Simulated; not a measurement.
# Graphene with a substitutional Co in every 14 sites: bands and core levels, part 4 of 5

What would XPS and angle-resolved spectra of graphene with a substitutional Co in every 14 sites look like?

DFT, PBEsol, plane-wave PAW, default files, scalar-relativistic (the session's first sound run).

So far, work function, upper face (eV): step 2 (the plain sheet) 4.34; step 3 (relaxing the atoms) 3.54.

In doubt: the core-hole state may not be the lowest (step 5), which bears on core levels.

## 4. Bands, DOS and potential (continued)

From the Fermi level. Planar mean, electrostatic potential against z:

z (Å), planar mean, electrostatic potential (eV) and a bar from the least value:
```
     0.00        3.9 ##############################
     0.44        4.1 ##############################
     0.73        4.3 ##############################
     1.17        4.3 ##############################
     1.61        4.3 ##############################
     1.90        4.3 ##############################
     2.34        4.3 ##############################
     2.78        4.3 ##############################
     3.07        4.3 ##############################
     3.51        4.3 ##############################
     3.94        4.3 ##############################
     4.24        4.3 ##############################
     4.67        4.3 ##############################
     5.11        4.2 ##############################
     5.41        4.0 ##############################
     5.84        2.9 #############################
     6.28       -2.2 ########################
     6.57      -13.3 #############
     7.01      -25.9 
     7.45      -12.3 #############
     7.89       -2.5 #######################
     8.18       -0.6 #########################
     8.62        1.7 ###########################
     9.06        3.0 #############################
     9.35        3.3 #############################
     9.79        3.4 #############################
    10.23        3.5 #############################
    10.52        3.5 #############################
    10.96        3.5 #############################
    11.39        3.5 #############################
    11.69        3.5 #############################
    12.13        3.5 #############################
    12.56        3.5 #############################
    12.86        3.5 #############################
    13.29        3.5 #############################
    13.73        3.5 #############################
    14.02        3.5 #############################
    14.46        3.8 #############################
```

The intensity has structure finer than the step of the table below, so its rows give means over 1 eV, whole bins alone (the curve runs from -21.3 to 1.38 eV). Peaks (eV: height): Co L-alpha -1.4: 99.5; C K -5.9: 94.4, -4.2: 99.5, -1.3: 42.1, -0.2: 26.3; C K, E along x -6.6: 94.8, -4.1: 86.0; C K, E along y -6.6: 94.8, -4.1: 86.0; C K, E along z -4.2: 127, -2.8: 136, -1.3: 110, -0.2: 67.4.

Shapes are the site's partial DOS without matrix elements, which overweights lines from ligand s bands. The intensity by emission energy less the core level's binding energy, zero at the Fermi level; means over each step; values in % of the unpolarised maximum:

```
emission energy less the core level's binding energy (eV)  Co L-alpha   C K  C K, E along x  C K, E along y  C K, E along z
                                                      -20       0.188  3.10            4.50            4.50           0.306
                                                      -19       0.257  6.37            9.36            9.36           0.394
                                                      -18       0.340  10.1            14.9            14.9           0.463
                                                      -17       0.453  13.7            20.2            20.2           0.548
                                                      -16       0.590  16.7            24.7            24.7           0.648
                                                      -15       0.697  18.0            26.6            26.6           0.767
                                                      -14       0.790  19.0            28.0            28.0           0.973
                                                      -13        1.05  25.0            36.9            36.9            1.34
                                                      -12        1.33  29.1            42.8            42.8            1.80
                                                      -11        1.63  30.2            44.0            44.0            2.57
                                                      -10        2.18  36.9            53.2            53.2            4.23
                                                       -9        2.96  43.5            60.7            60.7            9.00
                                                       -8        4.66  63.2            76.0            76.0            37.6
                                                       -7        7.60  88.4            88.7            88.7            87.8
                                                       -6        14.6  92.2            86.6            86.6             103
                                                       -5        24.5  73.9            56.9            56.9             108
                                                       -4        46.9  86.4            71.0            71.0             117
                                                       -3        54.2  58.0            25.1            25.1             124
                                                       -2        72.0  34.6            8.55            8.54            86.8
                                                       -1        63.5  25.9            5.51            5.51            66.7
                                                        0        15.8  14.1            3.46            3.46            34.1
```

Shapes are the site's partial DOS without matrix elements, which overweights lines from ligand s bands. Emission peaks, by row:

| line | energy (eV) | height (%) |
| --- | --- | --- |
| Co L-alpha | -3.95 | 49.39 |
| Co L-alpha | -1.4 | 100 |
| C K | -11.85 | 29.75 |
| C K | -6.6 | 93.6 |
| C K | -5.9 | 94.4 |
| C K | -4.2 | 100 |
| C K | -3 | 60.52 |
| C K | -1.3 | 42.25 |
| C K | -0.25 | 26.38 |
| C K, E along x | -11.85 | 43.67 |
| C K, E along x | -8.2 | 79.01 |
| C K, E along x | -6.65 | 94.96 |
| C K, E along x | -6 | 89.26 |
| C K, E along x | -4.15 | 86.4 |
| C K, E along x | -1.4 | 8.293 |
| C K, E along x | -0.3 | 5.587 |
| C K, E along y | -11.85 | 43.68 |
| C K, E along y | -8.2 | 79 |
| C K, E along y | -6.65 | 94.96 |
| C K, E along y | -6 | 89.28 |
| C K, E along y | -4.15 | 86.42 |
| C K, E along y | -1.4 | 8.291 |
| C K, E along y | -0.3 | 5.58 |
| C K, E along z | -5.35 | 115.1 |
| C K, E along z | -4.2 | 127.2 |
| C K, E along z | -2.8 | 135.6 |
| C K, E along z | -1.3 | 110.8 |
| C K, E along z | -0.25 | 67.71 |

Table of broadened DOS, unweighted empty DOS by E, zero at the Fermi level; read off at these points:

```csv
E (eV),"broadened DOS, unweighted empty DOS (states/eV/cell)"
-0.93,5.0e-4
-0.82,0.00207
-0.62,0.0230
-0.53,0.0618
-0.33,0.292
-0.23,0.514
-0.03,1.06
0.07,1.24
0.17,1.29
0.38,1.08
0.47,1.00
0.68,1.40
0.78,1.96
0.97,3.66
1.07,4.58
1.18,5.36
1.38,6.04
1.48,5.89
1.68,5.08
1.77,4.75
1.98,4.57
2.08,4.61
2.27,4.44
2.38,4.17
2.48,3.80
2.67,2.98
2.77,2.63
2.98,2.16
3.08,2.09
3.27,2.27
3.38,2.49
3.48,2.77
3.67,3.42
3.77,3.78
3.98,4.51
4.08,4.78
4.28,5.04
4.38,5.11
```

Recipe: projected DOS times atomic cross section and asymmetry factor (linear light, 0° from the polarisation), occupied states only, Fermi edge at 77 K, a Lorentzian width of 0.2 eV growing by 0.08 eV per eV of binding energy, and a resolution of 0.6 eV. Each atom is damped by exp[−depth/(λ cos θ)], θ = 75° from the normal, λ from the universal curve. Curves are cut 10 eV under the photon energy, above any shell that the free atom's threshold puts out of reach, or at the lower edge of the window: 11.2 eV at 21.2 eV, 21.4 eV at 100 eV, 21.4 eV at 1253.6 eV, 21.4 eV at 1486.7 eV and 21.4 eV at 5414.7 eV. A star in tables and legends marks shells that hold the states left over by the projection (0.6 % of the filled ones), a stand-in for orbitals that the files don't project on. Matrix elements of the solid and inelastic losses aren't modelled, nor non-dipole terms, which matter above 3 keV.

Share of each shell in the spectrum's area (%), by photon energy:

```csv
shell,21.2 eV,100 eV,1253.6 eV,1486.7 eV,5414.7 eV
Co 4s,0.0,0.2,2.5,3.0,11.9
Co 3d,3.0,61.5,47.6,43.0,12.8
C 2s,2.0,17.5,46.8,51.1,73.9
C 2p,95.0,20.8,2.7,2.4,0.8
```

Cross sections used, in Mb an electron:

| shell | 21.2 eV | 100 eV | 1253.6 eV | 1486.7 eV | 5414.7 eV |
| --- | --- | --- | --- | --- | --- |
| Co 4s | 0.043 | 0.026 | 4.7e-4 | 3.4e-4 | 2.2e-5 |
| Co 3d | 0.70 | 0.79 | 9.5e-4 | 5.2e-4 | 3.3e-6 |
| C 2s | 0.58 | 0.18 | 5.0e-4 | 3.1e-4 | 6.8e-6 |
| C 2p | 2.7 | 0.079 | 1.9e-5 | 9.8e-6 | 5.9e-8 |

The largest force component on a free atom is 0.022 eV/Å, so the atoms are at rest for these settings too. At the Fermi level the DOS is 2.90 states/eV a cell, and on the broadened curves C 2p holds 61 % of the total there.

## 5. Core holes

XPS shifts tell sites apart. Each chosen atom gets a core hole in a self-consistent pass of its own.

The input, input.yaml:

```yaml
crystal:
  lattice:
    - [6.1675, 2.1364846711, 0.0]
    - [-4.934, 4.2729693423, 0.0]
    - [0.0, 0.0, 14.6085549507]
  atoms:
    - { symbol: Co_h, position: [0.809617618, 0.7628653206, 0.5463765733], spin: 2.0 }
    - { symbol: C, position: [0.1895565793, 0.2389293714, 0.474714359] }
    - { symbol: C_h, position: [0.4762244641, 0.0962093019, 0.4719968071] }
    - { symbol: C, position: [0.098247139, 0.6203145831, 0.4761730629], spin: 0.3 }
    - { symbol: C, position: [0.521909071, 0.9056135055, 0.4759721019], spin: 0.3 }
    - { symbol: C_h, position: [0.608154384, 0.5106154166, 0.4869025206], spin: 0.3 }
    - { symbol: C, position: [0.9055483836, 0.3828532147, 0.4747305864] }
    - { symbol: C, position: [0.9520759925, 0.1941532095, 0.4762105357], spin: 0.3 }
    - { symbol: C, position: [0.7586395714, 0.9642340708, 0.4869185519], spin: 0.3 }
    - { symbol: C, position: [0.3782598, 0.4741660325, 0.476202197], spin: 0.3 }
    - { symbol: C, position: [0.3334830613, 0.6668513799, 0.4747082871] }
    - { symbol: C_h, position: [0.2399254451, 0.0505135518, 0.4759676977], spin: 0.3 }
    - { symbol: C, position: [0.666772089, 0.3324993072, 0.4760028626], spin: 0.3 }
    - { symbol: C, position: [0.0618229844, 0.8137857585, 0.4868369897], spin: 0.3 }
magnetization:
  spin_polarized: true
kpoints:
  mp_grid: { grid: [12, 12, 1] }
scf:
  occupations: { method: fermi_dirac, width: 0.03 }
  n_extra_bands: 12
hamiltonian:
  xc: pbesol
  pseudopotentials: { kind: paw }
output:
  forces: true
  write_potential: true
  volumetric_format: []
  core_levels: { shells: { C_h: "1s", Co_h: "2p" }, counted_from: fermi_level }
efield:
  axis: 3
  dipole_correction: true
```

Command:

```sh
dft run input.yaml --threads 8 --pin off --max-ram 12288MiB --backend cpu --events-out ev --progress --plain --runs-dir out
```

Numbers of over 12 decimals in the logs are rounded to 6 here.

The program printed:

```text
[...]
Crystal: 14 atoms, lattice volume = 538.982 Å³
Basis set: ecut = 420 eV, 10477 PW (Γ), exchange–correlation on 90×90×200 points (8 copies of the dense FFT grid, shifted against one another)
Bands: 47, of which v1, the nominal top of the filled ones, is band 35 counted from 1 (34 counted from 0)
Symmetry: 1 space group operations
k-points: 74 of 144 (time reversal used)
[...]
Starting moments: Σ|m| = 4.7 μB on 10 of 14 sites
[...]
SCF iter   1: F=—  HF=-8302.862531 eV  |F-HF|=—  |Δ(HF+E_count)|=         —  Δρ=4.12e-2 (↑4.12e-2 ↓4.06e-2)  dr2=2.60e1  dr2_m=2.76e0  M=1.000 μB ∫|m|=1.273 μB  β_m=0.30  ethr=3.10e-3  p=-0.000 e·Å  D=-1.09e-6 V/Å  ΔV_dip=0.00 eV  dr2_dipole=2.87e-1  V_vac-E_F(+/−)=7.91/7.91 eV  ⟨swp⟩=12.7  Hψ=43986  notcnv=0  defer=16
[...]
SCF iter   8: F=—  HF=-8294.427044 eV  |F-HF|=—  |Δ(HF+E_count)|=   1.33e-2  Δρ=3.77e-3 (↑3.77e-3 ↓3.73e-3)  dr2=5.82e-4  dr2_m=6.95e-2  M=0.841 μB ∫|m|=0.998 μB  β_m=1.10  ethr=6.76e-6  p=0.163 e·Å  D=5.46e-2 V/Å  ΔV_dip=-0.80 eV  dr2_dipole=4.74e-5  V_vac-E_F(+/−)=3.55/4.35 eV  ⟨swp⟩=3.0  Hψ=10997  notcnv=0  defer=991
[...]
spin-set hold released at iteration 8 (site moments contracting): the magnetisation degrees of freedom join the quasi-Newton model from the next iteration; the mixer history was flushed
SCF iter   9: F=—  HF=-8294.433639 eV  |F-HF|=—  |Δ(HF+E_count)|=   6.59e-3  Δρ=3.25e-4 (↑3.25e-4 ↓2.96e-4)  dr2=3.37e-4  dr2_m=3.81e-4  M=0.845 μB ∫|m|=1.048 μB  β_m=0.33  ethr=8.44e-7  p=0.164 e·Å  D=5.49e-2 V/Å  ΔV_dip=-0.80 eV  dr2_dipole=1.75e-5  V_vac-E_F(+/−)=3.54/4.34 eV  ⟨swp⟩=3.0  Hψ=17340  notcnv=0  defer=990
[...]
SCF iter  18: F=-8294.445004 eV  HF=-8294.445004 eV  |F-HF|=9.88e-10  |Δ(HF+E_count)|=   8.94e-9  Δρ=4.79e-7 (↑4.40e-7 ↓4.79e-7)  dr2=2.91e-9  dr2_m=6.37e-10  M=0.832 μB ∫|m|=1.028 μB  ethr=2.69e-12  p=0.164 e·Å  D=5.49e-2 V/Å  ΔV_dip=-0.80 eV  dr2_dipole=1.58e-10  V_vac-E_F(+/−)=3.54/4.34 eV  ⟨swp⟩=6.5  Hψ=44558  notcnv=0
SCF 1 converged in 18 iterations: F = -8294.445004 eV  dr2 = 2.91e-9
[...]
── core hole 1/4: 2p of Co_h 0 ──
── 2p of Co_h 0: 780.536 eV over the cell without the hole, in 14 iterations ──
── core hole 2/4: 1s of C_h 2 ──
── 1s of C_h 2: 281.913 eV over the cell without the hole, in 16 iterations ──
── core hole 3/4: 1s of C_h 5 ──
── 1s of C_h 5: 281.056 eV over the cell without the hole, in 16 iterations ──
── core hole 4/4: 1s of C_h 11 ──
── 1s of C_h 11: 281.842 eV over the cell without the hole, in 15 iterations ──
SCF converged after 18 iterations
Magnetization: 0.8320 μB (34.9160 up, 34.0840 down)
Absolute magnetization: 1.0284 μB (∫|ρ↑−ρ↓|, with the PAW one-centre terms)
[...]
Per-site moments (μB) at R_I (Å): [(0.265167, 0.718001), (0.028953, 0.581003), (0.00866057, 0.584925), (-0.00848964, 0.579805), (-0.00768212, 0.578717), (0.025743, 0.578696), (0.028924, 0.580983), (-0.00849292, 0.579840), (0.025757, 0.578717), (-0.00848585, 0.579802), (0.028934, 0.580996), (-0.00767927, 0.578654), (-0.00767514, 0.578696), (0.025773, 0.578654)]
Free energy (F): -8294.445004 eV
[...]
Internal energy: -8294.436532 eV  (E = F + TS)
E sigma→0 (E₀):  -8294.440768 eV
Entropy (-TS):   -0.008472 eV (-0.605 meV/atom)
Fermi energy:    -1.087572 eV
Dipole field:    D = 0.054918 V/Å  (p = 0.163578 e·Å, saw-weighted, corrected)
Work function:   Φ+ = 3.5381 eV   Φ− = 4.3403 eV
[...]
--- Forces (eV/Å), atoms counted from 1 ---
  atom   1  Co_h    -0.00259805     0.00076346    -0.02167613
  atom   2  C       -0.00531676     0.01159769     0.01432459
  atom   3  C_h     -0.00470645    -0.00185507     0.02053200
  atom   4  C        0.00313607    -0.00178691    -0.00453243
  atom   5  C        0.01040029     0.01454426     0.01113912
  atom   6  C_h      0.01516684     0.01352596    -0.01623081
  atom   7  C        0.01242208    -0.00195735     0.01178331
  atom   8  C        0.00605201     0.00328908    -0.00414840
  atom   9  C        0.00416026    -0.01868154    -0.01808149
  atom  10  C       -0.00477538    -0.00179882    -0.00559725
  atom  11  C       -0.00738707    -0.01047388     0.01289196
  atom  12  C_h      0.00647798    -0.01238606     0.00675030
  atom  13  C       -0.01315121     0.00335838     0.00745007
  atom  14  C       -0.01988058     0.00186083    -0.01472853
  max |Σ_I F_I| component: 1.24e-4 eV/Å
--- Band table (eV; the first three rows and the last of 148) ---
  k-point 0 ↑: bands = [... 31 lower, -4.3098, -2.7287, -2.7285, -1.5846, 0.3479, 0.3482, 1.0465, 2.5944, ... 8 higher]
  k-point 1 ↑: bands = [... 31 lower, -4.1806, -2.7259, -2.7234, -1.5692, 0.3336, 0.3373, 1.0451, 2.0124, ... 8 higher]
  k-point 2 ↑: bands = [... 31 lower, -3.9107, -2.7105, -2.6997, -1.5240, 0.2871, 0.3039, 1.0149, 1.4512, ... 8 higher]
  k-point 73 ↓: bands = [... 31 lower, -3.0189, -2.2839, -2.1067, -1.0804, 0.0225, 0.3449, 0.4035, 1.0316, ... 8 higher]
--- Core levels from the Fermi level (as output.core_levels.counted_from types it; a hole's nearest image at 6.5 Å) ---
  atom         alike  shell      binding/eV   shift/eV difference/eV images/eV   SCF
  Co_h 0           1     2p         780.536     +0.000       780.536         –    14
  C_h 2            1     1s         281.913     +0.000       281.913         –    16
  C_h 5            1     1s         281.056     -0.857       281.056         –    16
  C_h 11           1     1s         281.842     -0.071       281.842         –    15
  the dataset of Co_h with a 2p hole: scattering error 0.002 eV; free atom: scalar-relativistic, large and small components
  the two lines of Co_h's 2p: 2p1/2 +9.660 eV and 2p3/2 -4.830 eV off its levels, 1 : 2 in strength
  the dataset of C_h with a 1s hole: scattering error 0.003 eV (0.001 eV in the local channel); free atom: scalar-relativistic, large and small components
  Co_h 0 2p: seeded_moment_not_kept, stability_check_not_made
  C_h 2 1s: seeded_moment_not_kept, stability_check_not_made
  C_h 5 1s: seeded_moment_not_kept, stability_check_not_made
  C_h 11 1s: seeded_moment_not_kept, stability_check_not_made
```

The job ended after 15 min (8 threads of Arm Neoverse N1, shared host; peak memory 3.3 GiB).

Levels are total-energy differences with one electron taken from the core. The electron goes to the Fermi level, so the difference is a binding energy from E_F. The hole's nearest image is 6.5 Å away.

| atom | region | shell | level (eV) | shift (eV) | potential at nucleus, shift (V) | j lines (eV) | doubts |
| --- | --- | --- | --- | --- | --- | --- | --- |
| Co1 | centre | 2p | 780.54 | - | +0.00 | 790.20 / 775.71 | seeded moment not kept, stability check not made |
| C3 | far | 1s | 281.91 | +0.07 | +0.09 | - | seeded moment not kept, stability check not made |
| C6 | centre | 1s | 281.06 | -0.79 | -0.09 | - | seeded moment not kept, stability check not made |
| C12 | next shell | 1s | 281.84 | +0.00 | +0.00 | - | seeded moment not kept, stability check not made |

Levels of p, d and f shells are means over their two j lines, weighted by degeneracy; the splitting comes from the atom's own solve. Shifts count from the last listed atom of each element. A higher potential at the nucleus binds core electrons more tightly, so that column is a rough initial-state shift.

The C 1s lines of the listed atoms alone (other atoms of the cell aren't counted), as Gaussians 0.3 eV wide, no depth weighting. Table of intensity by C 1s level; read off at these points:

| C 1s level (eV) | intensity (%) |
| --- | --- |
| 280.50 | 0.00395 |
| 280.60 | 0.0877 |
| 280.70 | 1.05 |
| 280.80 | 6.93 |
| 280.90 | 24.6 |
| 281.00 | 47.1 |
| 281.06 | 51.9 |
| 281.10 | 48.9 |
| 281.20 | 27.4 |
| 281.30 | 8.31 |
| 281.40 | 1.51 |
| 281.50 | 1.84 |
| 281.60 | 11.2 |
| 281.70 | 40.9 |
| 281.80 | 84.4 |
| 281.88 | 100.0 |
| 281.90 | 98.4 |
| 282.00 | 65.1 |
| 282.10 | 24.4 |
| 282.20 | 5.11 |
| 282.30 | 0.595 |
| 282.40 | 0.0389 |
| 282.50 | 0.00140 |

The cell carries a net spin moment of 0.83 μB and an absolute one of 1.03 μB.

(Continued in part 5 of 5.)

[Logs are printed without paths, hosts, clocks, repeated set-up lines and the standing remarks that a program may print on its own settings, such as how far it seeks lower states.]

[Hosts, paths, dates, database ids (printed as entryN), source tags and the programs' standing remarks are cut or masked in the printed files.]

[Maps of the electrostatic potential energy from the program leave out the sawtooth potential of an applied field or a dipole correction, so their vacuum need not be flat; work functions include it.]
